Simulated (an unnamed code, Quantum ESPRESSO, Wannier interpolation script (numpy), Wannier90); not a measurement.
# free-standing square Re monolayer, spacing 2.74 A: anomalous Hall and Nernst conductivities from Wannier functions, part 3 of 4

Wanted: a Wannier model of free-standing square Re monolayer, spacing 2.74 A with spin–orbit coupling, checked against the run, and its Hall response.

Quantum ESPRESSO and Wannier90; PBE, plane waves, spinors with spin–orbit coupling; Wannier interpolation.

So far. Step 2 (The state with spin–orbit coupling): The run ends ferromagnetic, in the typed pattern.

## 9. Berry-phase sums

Level of this step: Wannier interpolation of PBE plane-wave DFT on spinors with spin-orbit coupling, PseudoDojo norm-conserving fully relativistic potentials; rigid bands, intrinsic parts; majority spin along the axis (Wannier interpolation script (numpy)).

The Berry curvature peaks sharply where spin–orbit coupling splits states near the Fermi energy, so the sum is repeated on finer meshes, and a temperature smooths the occupation step.

A script takes Wannier90's subspace and gauge as they are, with no iterations of its own, and reads the exact spin matrices. Pairs of states closer than 0.02 eV are damped in the spin and orbital sums (the key broadening serves the optics alone). Meshes are rounded to multiples of the Wannier mesh, and the results are averaged over the point group, which imposes its zeros and equalities. The cell holds 14.0 Å along the normal, vacuum included. Logs give S/cm of that cell; tables and results give the sheet's conductance, and components with a current or field along the normal have no meaning. The axis is that of the majority spin, which the programs print as a positive magnetization.

File berry.in:

```
seed = w
model = wannier90
reduce_mesh = true
fermi_energy = -1.08847
temperature = 300
threads = 2
electrons = 7
moments = 0.000 0.000 0.638
meshes = 60 60 1  125 125 1  190 190 1
outer_window = -7.24 26.86
frozen_window = -7.24 1.91
broadening = 0.05
plane = -0.5 -0.5 -0.0  1 0 0  0 1 0
plane_points = 61
node_window = 0.2
node_mesh = 14
```

The run is started by

```
$ python berry.py berry.in
```

Output:

```text
Wannier interpolation of Berry-phase quantities

 bands 81, functions 18, k-points 25 (5 5 1), neighbours 6
 states in the outer window: 65 to 80; frozen: 10 to 13
 subspace: Omega_I = 19.8008 A^2 [...]; least singular value of the projections 9.58e-02; [...]; share on the trial orbitals 0.9818
 total spread 24.2685 A^2
   n      centre (A)                     spread (A^2)
   1   -0.3572   -0.3666    7.5181     1.4336
   2    0.3757    0.3742    6.4889     1.3942
   3   -0.3571   -0.3661    6.4784     1.4344
   4    0.3750    0.3738    7.5164     1.3948
   5    0.4428   -0.2518    7.7117     1.5044
   6   -0.4556    0.2813    6.3222     1.4278
[...]
sums are averaged over 16 operations of the point group (8 with time reversal)
 Fermi level of the model for 7 electrons at 300 K: -1.0275 eV (+61 meV from the typed one)
 model ready after 1 s

 anomalous Hall conductivity at the Fermi level (S/cm)
   mesh            T = 0: yz          zx          xy    |  T: yz          zx          xy       seconds   points summed
   60   60    1          0.0         0.0      -313.2  |         0.0         0.0      -298.1       1.9      3600
  125  125    1          0.0         0.0      -317.6  |         0.0         0.0      -299.2       1.2      2275
  190  190    1          0.0         0.0      -310.9  |         0.0         0.0      -298.9       2.7      5250
 mesh 60 60 1: spin Hall z:xy x:yz y:zx     133.8       0.4      32.2; orbital    1267.6    -241.7     368.0; Nernst   0.000   0.000   1.249
 mesh 125 125 1: spin Hall z:xy x:yz y:zx     133.8       0.2      32.3; orbital    1271.6    -241.8     371.2; Nernst   0.000   0.000   1.253
 mesh 190 190 1: spin Hall z:xy x:yz y:zx     133.6       0.3      32.3; orbital    1271.3    -241.6     370.9; Nernst   0.000   0.000   1.246
 largest part removed by the averaging on the shifted mesh 60 60 1 (noise of model and mesh): ahc 0, shc 3, ohc 20

 at the Fermi level, T = 300 K: states below 7.000, density of states 1.563 /eV a cell
 anomalous Nernst conductivity yz zx xy (A/(m K)):     0.000     0.000     1.246
 plasma energies xx yy zz (eV):    4.270    4.270    0.000
 spin moment of the model (muB):    0.000    0.000    0.827
 orbital moment about the atoms (muB):   0.0000   0.0000  -0.0133
 spin Hall conductivity ((hbar/e) S/cm); rows current, columns field
   x         0.0        0.0        0.0
             0.0        0.0        0.3
             0.0      -32.3        0.0
   y         0.0        0.0       -0.3
             0.0        0.0        0.0
            32.3        0.0        0.0
   z         0.0      133.6        0.0
          -133.6        0.0        0.0
             0.0        0.0        0.0
 orbital (atom-centred) Hall conductivity ((hbar/e) S/cm); rows current, columns field
   x         0.0        0.0        0.0
             0.0        0.0     -241.6
             0.0     -370.9        0.0
   y         0.0        0.0      241.6
             0.0        0.0        0.0
           370.9        0.0        0.0
   z         0.0     1271.3        0.0
         -1271.3        0.0        0.0
             0.0        0.0        0.0
[...]
curvature map on 61 x 61 points: largest |Omega| x y z (A^2)        6.2        6.1      115.0

 touching points of neighbouring bands within 0.2 eV: 2 found (0 s; the search isn't exhaustive)
    k (fractional)              lower band  E-EF (eV)  Chern number
   0.3012   0.2959   0.0000        8       0.076 line or unresolved
  -0.2859  -0.3228   0.0000        8       0.089 line or unresolved

 done after 9 s
```

It took 9.6 s on 2 threads of Arm Neoverse N1, shared host; peak memory 0.13 GiB.

Counting electrons on the dense mesh moves the Fermi energy by +61 meV from the typed one; the mesh and smearing of the self-consistent run and the miss of the model all enter. All sums of the script use the moved value.

The model follows the run's bands within 1.5 eV of the Fermi energy to 26 meV r.m.s. and 110 meV at worst, inside the 50 and 400 meV that were set as limits.

On the meshes from coarse to fine the Hall conductance at 300 K reads -1.077, -1.081 and -1.080 e²/h. The last step changes it by under 1 %, so at the Fermi energy the sum has settled for this model.

On the meshes from coarse to fine the spin Hall component z:xy at 300 K reads 0.484, 0.484 and 0.483 (hbar/e) e²/h. The last step changes it by under 1 %, so at the Fermi energy the sum has settled for this model.

T = 300 K, mesh [190, 190, 1]. The anomalous Hall conductivity, xy by shift of the Fermi energy, zero at the neutral filling:

shift of the Fermi energy (eV), anomalous Hall conductivity, xy (e²/h) and a bar from the least value:
```
    -1.50       1.21 ###########################
    -1.40       1.58 ##############################
    -1.35       1.40 ############################
    -1.25       0.50 ####################
    -1.20       0.31 ###################
    -1.10       0.32 ###################
    -1.00      -0.11 ###############
    -0.95      -0.18 ##############
    -0.85      -0.29 #############
    -0.75      -0.62 ##########
    -0.70      -1.01 #######
    -0.60      -1.76 
    -0.55      -1.31 ####
    -0.45      -0.35 #############
    -0.35       0.08 ################
    -0.30       0.23 ##################
    -0.20       0.18 #################
    -0.10      -0.28 #############
    -0.05      -0.70 #########
     0.00      -1.08 ######
     0.05      -1.33 ####
     0.10      -1.42 ###
     0.20      -1.36 ####
     0.30      -1.14 ######
     0.35      -1.22 #####
     0.45      -1.56 ##
     0.55      -1.19 #####
     0.60      -1.01 #######
     0.70      -1.17 #####
     0.75      -0.65 ##########
     0.85       0.43 ####################
     0.95       0.64 ######################
     1.00       0.48 ####################
     1.10       0.39 ###################
     1.20       0.52 ####################
     1.25       0.31 ###################
     1.35      -0.40 ############
     1.40      -0.61 ##########
     1.50      -0.84 ########
```

Bands and moments of 0 K. Table of anomalous Nernst conductivity, xy by T:

```
T (K)  anomalous Nernst conductivity, xy (nA/K)
   50                                     0.283
  100                                     0.556
  150                                     0.862
  200                                      1.18
  300                                      1.74
  400                                      2.18
  500                                      2.49
```

T = 300 K, mesh [190, 190, 1]. The spin Hall conductivity, z:xy by shift of the Fermi energy, zero at the neutral filling:

shift of the Fermi energy (eV), spin Hall conductivity, z:xy ((hbar/e) e²/h) and a bar from the least value:
```
    -1.50      -2.10 
    -1.40      -2.05 
    -1.30      -1.80 ###
    -1.20      -1.38 #######
    -1.10      -1.22 ########
    -1.00      -0.61 #############
    -0.90      -0.38 ###############
    -0.80      -0.15 ##################
    -0.65       0.63 #########################
    -0.55       0.95 ###########################
    -0.45       0.94 ###########################
    -0.35       0.96 ############################
    -0.25       0.73 #########################
    -0.15       0.50 #######################
    -0.05       0.49 #######################
     0.00       0.48 #######################
     0.05       0.48 #######################
     0.15       0.49 #######################
     0.25       0.57 ########################
     0.35       0.64 #########################
     0.45       0.77 ##########################
     0.55       1.23 ##############################
     0.65       1.15 #############################
     0.80       0.95 ###########################
     0.90       0.82 ##########################
     1.00       0.46 #######################
     1.10       0.22 #####################
     1.20       0.26 #####################
     1.30       0.48 #######################
     1.40       0.65 #########################
     1.50       0.69 #########################
```

The orbital current is built from atom-centred L of all projected shells; its size, and at times its sign, hang on that choice and on the model.

T = 300 K, mesh [190, 190, 1]. Orbital Hall conductivity, z:xy against shift of the Fermi energy, zero at the neutral filling:

```
shift of the Fermi energy (eV)  orbital Hall conductivity, z:xy ((hbar/e) e²/h)
                         -1.50                                             4.13
                         -1.40                                             4.76
                         -1.30                                             4.54
                         -1.20                                             4.17
                         -1.10                                             3.80
                         -1.00                                             3.35
                         -0.90                                             3.23
                         -0.80                                             3.12
                         -0.65                                             3.08
                         -0.55                                             3.45
                         -0.45                                             3.51
                         -0.35                                             3.59
                         -0.25                                             3.82
                         -0.15                                             4.09
                         -0.05                                             4.39
                          0.00                                             4.59
                          0.05                                             4.83
                          0.15                                             5.29
                          0.25                                             5.07
                          0.35                                             4.92
                          0.45                                             4.96
                          0.55                                             4.92
                          0.65                                             5.12
                          0.80                                             3.45
                          0.90                                             2.99
                          1.00                                             2.59
                          1.10                                             2.30
                          1.20                                             1.73
                          1.30                                             1.17
                          1.40                                             1.13
                          1.50                                             1.50
```

Sign(Ω) log10(1 + |Ω|/Å²), Ω along z of the filled states over k along [1.0, 0.0, 0.0] and k along [0.0, 1.0, 0.0].

Values, 12 rows by 16 columns, each cell a mean:
```
-0.03 -0.08 -0.36 -0.16 -0.15 -0.10 -0.12  0.15  0.15 -0.13 -0.10 -0.15 -0.16 -0.35 -0.08 -0.03
-0.18 -0.29 -0.41  0.27 -0.11 -0.06 -0.05  0.23  0.26 -0.05 -0.06 -0.11  0.27 -0.41 -0.29 -0.17
-0.24 -0.24  0.61  0.86  0.41 -0.01  0.02  0.08  0.08  0.03 -0.01  0.43  0.87  0.61 -0.24 -0.24
-0.15 -0.14 -0.03  0.40  0.89  0.74  0.26  0.10  0.10  0.26  0.74  0.89  0.42 -0.03 -0.14 -0.15
-0.10 -0.08  0.01 -0.03  0.44  0.51  0.35  0.20  0.20  0.36  0.51  0.44 -0.02  0.01 -0.09 -0.10
 0.12 -0.10  0.31  0.04  0.10  0.15  0.30  0.16  0.16  0.30  0.15  0.10  0.04  0.32 -0.14  0.12
 0.12 -0.03  0.32  0.04  0.11  0.15  0.30  0.16  0.16  0.30  0.15  0.10  0.04  0.32 -0.03  0.07
-0.10 -0.09  0.01 -0.02  0.45  0.51  0.35  0.20  0.20  0.36  0.51  0.44 -0.01  0.01 -0.09 -0.10
-0.15 -0.14 -0.02  0.42  0.89  0.74  0.26  0.09  0.09  0.26  0.75  0.90  0.42 -0.03 -0.14 -0.15
-0.23 -0.24  0.61  0.87  0.42 -0.01  0.03  0.08  0.09  0.03  0.00  0.42  0.88  0.63 -0.23 -0.23
-0.17 -0.29 -0.41  0.27 -0.11 -0.06 -0.06  0.21  0.27 -0.05 -0.06 -0.10  0.30 -0.41 -0.29 -0.17
-0.03 -0.08 -0.36 -0.17 -0.15 -0.10 -0.13  0.15  0.13 -0.15 -0.10 -0.15 -0.15 -0.35 -0.08 -0.02
```
Columns: k along [1.0, 0.0, 0.0] from -0.5 to 0.5; rows upwards: k along [0.0, 1.0, 0.0] from -0.5 to 0.5.

(Part 3 of 4 ends here.)

[Logs and program files are shortened in this print: banners, set-up blocks, solver, clock and traceback lines can be left out without a mark of their own.]

[Logs are printed without paths, hosts, clocks, repeated set-up lines and the standing remarks that a program may print on its own settings, such as how far it seeks lower states.]

[Hosts, paths, dates, database ids (printed as entryN), source tags and the programs' standing remarks are cut or masked in the printed files.]

[Where a cell is said to come from a database of computed structures, the database is the Materials Project.]

[Lattice constants of own cells that a recipe calls measured were typed without a cited source.]

[This study's Quantum ESPRESSO runs used version 7.5.]
